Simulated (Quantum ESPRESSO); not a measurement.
# 1T-SnSSe, 1 layer: a series in biaxial strain, part 3 of 9

Wanted: a table for 1T-SnSSe, 1 layer against biaxial strain, and what can be fitted to it.

Quantum ESPRESSO 7.5; plane-wave DFT, PBE, GBRV ultrasoft pseudopotentials.

So far. Step 2 (Variable-cell relaxation of the reference):  The last row is no step: it is a fresh SCF in the final cell with a new plane-wave basis, +5 meV from the row before. Step 3 (Relaxing the ions, -4 %): The relaxation lowers the energy by 9 meV an atom.

### 4. SCF with pw.x, -4 %

The self-consistent run of this member.

m0.scf.in

```
&control
  prefix = 'm0.scf'
  outdir = './out'
  pseudo_dir = './pseudo'
  calculation = 'scf'
  tprnfor = .true.
  tefield = .true.
  dipfield = .true.
/
&system
  ibrav = 0
  nat = 3
  ntyp = 3
  ecutwfc = 40
  ecutrho = 200
  occupations = 'smearing'
  smearing = 'fd'
  degauss = 0.002
  edir = 3
  emaxpos = 0.97
  eopreg = 0.04
  eamp = 0.0
  nbnd = 17
/
&electrons
  conv_thr = 1e-09
  mixing_beta = 0.4
  electron_maxstep = 120
  mixing_mode = 'plain'
/
ATOMIC_SPECIES
  Se  78.9710  se_pbe_v1.uspp.F.UPF
  Sn  118.7100  sn_pbe_v1.4.uspp.F.UPF
  S   32.0600  s_pbe_v1.4.uspp.F.UPF
CELL_PARAMETERS angstrom
  3.61141231776000 0.00000000000000 0.00000000000000
  -1.80570615840000 3.12757481088000 0.00000000000000
  0.00000000000000 0.00000000000000 17.04787102000000
ATOMIC_POSITIONS crystal
  Se  0.666666666700 0.333333333300 0.407488594400
  Sn  0.000000000000 0.000000000000 0.505624506800
  S   0.333333333300 0.666666666700 0.594483643200
K_POINTS automatic
  12 12 1 0 0 0
```

The run is started by

```bash
OMP_NUM_THREADS=1 mpirun -n 4 pw.x -nk 4 -in m0.scf.in > m0.scf.out
```

What it wrote:

```text
[banner, memory and clock lines left out]
Program PWSCF v.7.5 starts
[citation notice left out]

[...]
bravais-lattice index     =            0
     lattice parameter (alat)  =       6.8246  a.u.
     unit-cell volume          =    1299.4259 (a.u.)^3
     number of atoms/cell      =            3
     number of atomic types    =            3
     number of electrons       =        26.00
     number of Kohn-Sham states=           17
     kinetic-energy cutoff     =      40.0000  Ry
     charge density cutoff     =     200.0000  Ry
     scf convergence threshold =      1.0E-09
     mixing beta               =       0.4000
     number of iterations used =            8  plain     mixing
     Exchange-correlation=  SLA  PW   PBX  PBC
                           (   1   4   3   4   0   0   0)

[...]
PseudoPot. # 1 for Se read from file:
     ./pseudo/se_pbe_v1.uspp.F.UPF
     Pseudo is Ultrasoft + core correction, Zval =  6.0
     Generated by new atomic code, or converted to UPF format
     Using radial grid of  877 points,  6 beta functions with:
                l(1) =   0
                l(2) =   0
                l(3) =   1
                l(4) =   1
                l(5) =   2
                l(6) =   2
     Q(r) pseudized with  8 coefficients,  rinner =    1.300   1.300   1.300
                                                       1.300   1.300

     PseudoPot. # 2 for Sn read from file:
     ./pseudo/sn_pbe_v1.4.uspp.F.UPF
     Pseudo is Ultrasoft + core correction, Zval = 14.0
     Generated by new atomic code, or converted to UPF format
     Using radial grid of  891 points,  6 beta functions with:
                l(1) =   0
                l(2) =   0
                l(3) =   1
                l(4) =   1
                l(5) =   2
                l(6) =   2
     Q(r) pseudized with  8 coefficients,  rinner =    1.350   1.350   1.350
                                                       1.350   1.350

     PseudoPot. # 3 for S  read from file:
     ./pseudo/s_pbe_v1.4.uspp.F.UPF
     Pseudo is Ultrasoft + core correction, Zval =  6.0
     Generated by new atomic code, or converted to UPF format
     Using radial grid of  907 points,  6 beta functions with:
                l(1) =   0
                l(2) =   0
                l(3) =   1
                l(4) =   1
                l(5) =   2
                l(6) =   2
     Q(r) pseudized with  8 coefficients,  rinner =    1.300   1.300   1.300
                                                       1.300   1.300

     atomic species   valence    mass     pseudopotential
     Se                6.00    78.97100     Se( 1.00)
     Sn               14.00   118.71000     Sn( 1.00)
     S                 6.00    32.06000     S ( 1.00)

     No symmetry found

[...]
number of k points=    74  Fermi-Dirac smearing, width (Ry)=  0.0020
[...]
Dense  grid:    62161 G-vectors     FFT dimensions: (  32,  32, 150)

     Smooth grid:    44487 G-vectors     FFT dimensions: (  27,  27, 135)

     Initial potential from superposition of free atoms

     starting charge      24.9998, renormalised to      26.0000

     negative rho (up, down):  1.603E-04 0.000E+00

     Adding external electric field

     Computed dipole along edir(3) :
        Dipole                0.0716 Ry au,          0.1820 Debye
        Dipole field          0.0007 Ry au,

        Potential amp.       -0.0428 Ry
        Total length         30.9272 bohr

     Starting wfcs are   17 randomized atomic wfcs

     per-process dynamical memory:    69.1 Mb

     Self-consistent Calculation

     iteration #  1     ecut=    40.00 Ry     beta= 0.40
     Davidson diagonalization with overlap
     ethr =  1.00E-02,  avg # of iterations =  3.0

     negative rho (up, down):  6.794E-05 0.000E+00

     Adding external electric field

     Computed dipole along edir(3) :
        Dipole               -0.1802 Ry au,         -0.4581 Debye
        Dipole field         -0.0017 Ry au,

        Potential amp.        0.1078 Ry
        Total length         30.9272 bohr

     total energy              =    -226.91893915 Ry
     estimated scf accuracy    <       0.47892462 Ry

     iteration #  2     ecut=    40.00 Ry     beta= 0.40
[...]
negative rho (up, down):  9.543E-05 0.000E+00

[...]
Dipole                0.2673 Ry au,          0.6794 Debye
[...]
total energy              =    -226.96335924 Ry
     estimated scf accuracy    <       0.14693123 Ry

     iteration #  3     ecut=    40.00 Ry     beta= 0.40
[...]
negative rho (up, down):  1.153E-04 0.000E+00

[...]
Dipole               -0.1149 Ry au,         -0.2921 Debye
[...]
total energy              =    -226.95809253 Ry
     estimated scf accuracy    <       0.34510296 Ry

     iteration #  4     ecut=    40.00 Ry     beta= 0.40
[...]
negative rho (up, down):  1.412E-04 0.000E+00

[...]
Dipole               -0.0490 Ry au,         -0.1246 Debye
[...]
total energy              =    -227.00141254 Ry
     estimated scf accuracy    <       0.02246626 Ry

     iteration #  5     ecut=    40.00 Ry     beta= 0.40
[...]
negative rho (up, down):  1.753E-04 0.000E+00

[...]
Dipole               -0.0338 Ry au,         -0.0859 Debye
[...]
total energy              =    -227.00309162 Ry
     estimated scf accuracy    <       0.00170945 Ry

     iteration #  6     ecut=    40.00 Ry     beta= 0.40
[...]
c_bands:  1 eigenvalues not converged
[...]
negative rho (up, down):  1.844E-04 0.000E+00

[...]
Dipole               -0.0441 Ry au,         -0.1120 Debye
[...]
total energy              =    -227.00335449 Ry
     estimated scf accuracy    <       0.00053551 Ry

[...]
iteration #  9     ecut=    40.00 Ry     beta= 0.40
[...]
negative rho (up, down):  1.907E-04 0.000E+00

[...]
Dipole               -0.0411 Ry au,         -0.1044 Debye
[...]
total energy              =    -227.00349015 Ry
     estimated scf accuracy    <       0.00000090 Ry

     iteration # 10     ecut=    40.00 Ry     beta= 0.40
[...]
negative rho (up, down):  1.913E-04 0.000E+00

[...]
Dipole               -0.0410 Ry au,         -0.1043 Debye
[...]
total energy              =    -227.00349036 Ry
     estimated scf accuracy    <       0.00000004 Ry

     iteration # 11     ecut=    40.00 Ry     beta= 0.40
[...]
negative rho (up, down):  1.917E-04 0.000E+00

[...]
Dipole               -0.0411 Ry au,         -0.1044 Debye
[...]
total energy              =    -227.00349046 Ry
     estimated scf accuracy    <       0.00000001 Ry

     iteration # 12     ecut=    40.00 Ry     beta= 0.40
[...]
negative rho (up, down):  1.922E-04 0.000E+00

[...]
Dipole               -0.0411 Ry au,         -0.1044 Debye
[...]
End of self-consistent calculation

          k = 0.0000 0.0000 0.0000 (  5513 PWs)   bands (ev):

   -22.4389 -22.4389 -22.3789 -22.3559 -22.3559 -15.2256 -13.6892  -7.1157
    -2.8873  -1.9355  -1.9355  -0.8731  -0.8731   0.9330   2.5866   4.0249
     4.0249

          k = 0.0000 0.0962 0.0000 (  5510 PWs)   bands (ev):

   -22.4423 -22.4337 -22.3756 -22.3601 -22.3564 -15.1451 -13.6254  -7.1030
    -2.8454  -2.4683  -2.0850  -1.4184  -0.9211   1.2674   3.0335   3.7296
     4.1921

[...]
the Fermi energy is    -0.5616 ev

!    total energy              =    -227.00349047 Ry
     estimated scf accuracy    <          2.9E-10 Ry
     smearing contrib. (-TS)   =      -0.00000002 Ry
     internal energy E=F+TS    =    -227.00349045 Ry

     The total energy is F=E-TS. E is the sum of the following terms:
     one-electron contribution =    -699.58476143 Ry
     hartree contribution      =     357.30649539 Ry
     xc contribution           =     -81.27275511 Ry
     ewald contribution        =     196.54751437 Ry
     electric field correction =       0.00001632 Ry

     convergence has been achieved in  12 iterations

     negative rho (up, down):  1.922E-04 0.000E+00

     Forces acting on atoms (cartesian axes, Ry/au):

     atom    1 type  1   force =     0.00000054    0.00000071   -0.00023552
     atom    2 type  2   force =    -0.00000114   -0.00000145    0.00036384
     atom    3 type  3   force =     0.00000060    0.00000074   -0.00012832

     Total force =     0.000452     Total SCF correction =     0.000051
     SCF correction compared to forces is large: reduce conv_thr to get better values

[...]
```

Wall time 94 s (4 MPI ranks of Arm Neoverse N1, shared host); peak memory 0.5 GiB.

Read from the output:

| Quantity | Value |
| --- | --- |
| free energy | -3088.5398 eV |
| Fermi energy | -0.5616 eV |
| dipole along the normal | -0.02174 e·Å |
| valence top, on the run's zero | -0.8731 eV |
| conduction bottom, on the run's zero | -0.2502 eV |
| gap by band count | 0.6229 eV |

### 5. Potential by pp.x, -4 %

plot_num = 11 writes the bare and Hartree potential, from which vacuum levels or, in a crystal, the mean potential are read.

m0.pot.in

```
&inputpp
  prefix = 'm0.scf'
  outdir = './out'
  filplot = 'm0.pot.dat'
  plot_num = 11
/
```

The run is started by

```bash
OMP_NUM_THREADS=1 mpirun -n 4 pp.x -in m0.pot.in > m0.pot.out
```

What it wrote:

```text
[banner, memory and clock lines left out]
Program POST-PROC v.7.5 starts

          URL

     ./out/m0.scf.save/

     IMPORTANT: XC functional enforced from input :
     Exchange-correlation= PBE
                           (   1   4   3   4   0   0   0)
     Any further DFT definition will be discarded
     Please, verify this is what you really want

     negative rho (up, down):  1.922E-04 0.000E+00

     Adding external electric field

     Computed dipole along edir(3) :
        Dipole               -0.0411 Ry au,         -0.1044 Debye
        Dipole field         -0.0004 Ry au,

        Potential amp.        0.0246 Ry
        Total length         30.9272 bohr

     Calling punch_plot, plot_num =  11

     Adding external electric field

     Computed dipole along edir(3) :
        Dipole               -0.0411 Ry au,         -0.1044 Debye
        Dipole field         -0.0004 Ry au,

        Potential amp.        0.0246 Ry
        Total length         30.9272 bohr

     Writing data to file  m0.pot.dat
     Message from routine chdens:
     namelist plot not found or invalid, exiting
```

It took 1.5 s on 4 MPI ranks; peak memory 0.09 GiB.

Read from the output:

| Quantity | Value |
| --- | --- |
| slope of the potential above | 1.14e-4 eV/Å |
| upper vacuum line continued to the top atoms, over the valence top | 5.822 eV |
| slope of the potential below | -5.37e-5 eV/Å |
| lower vacuum line continued to the bottom atoms, over the valence top | 5.474 eV |
| vacuum level at the upper face over the valence top of the mesh | 5.822 eV |
| vacuum level at the lower face over the valence top of the mesh | 5.474 eV |

Electrostatic potential energy of an electron, with the sawtooth; zero at the highest filled level of the SCF mesh. Table of potential energy, planar mean by z:

z (Å), potential energy, planar mean (eV) and a bar from the least value:
```
      0.0        5.6 ##############################
      0.5        5.5 #############################
      1.0        5.5 #############################
      1.5        5.5 #############################
      2.0        5.5 #############################
      2.5        5.5 #############################
      3.0        5.5 #############################
      3.5        5.5 #############################
      4.0        5.5 #############################
      4.5        5.4 #############################
      5.0        5.3 #############################
      5.5        4.9 ############################
      6.0        2.8 #########################
      6.5       -5.6 ############
      7.0      -12.4 #
      7.5       -5.7 ############
      8.0       -6.7 ##########
      8.5      -13.0 
      9.0      -10.4 ####
      9.5       -5.3 ############
     10.0       -9.5 ######
     10.5       -5.0 #############
     11.0        3.1 ##########################
     11.5        5.3 #############################
     12.0        5.7 ##############################
     12.5        5.8 ##############################
     13.0        5.8 ##############################
     13.5        5.8 ##############################
     14.0        5.8 ##############################
     14.5        5.8 ##############################
     15.0        5.8 ##############################
     15.5        5.8 ##############################
     16.0        5.8 ##############################
     16.5        5.8 ##############################
```

(Continued in part 4 of 9.)

[Logs are printed without paths, hosts, clocks, repeated set-up lines and the standing remarks that a program may print on its own settings, such as how far it seeks lower states.]

[Hosts, paths, dates, database ids (printed as entryN), source tags and the programs' standing remarks are cut or masked in the printed files.]

[Maps of the electrostatic potential energy from the unnamed code leave out the sawtooth potential of an applied field or a dipole correction, so their vacuum need not be flat; planar profiles and work functions include it.]
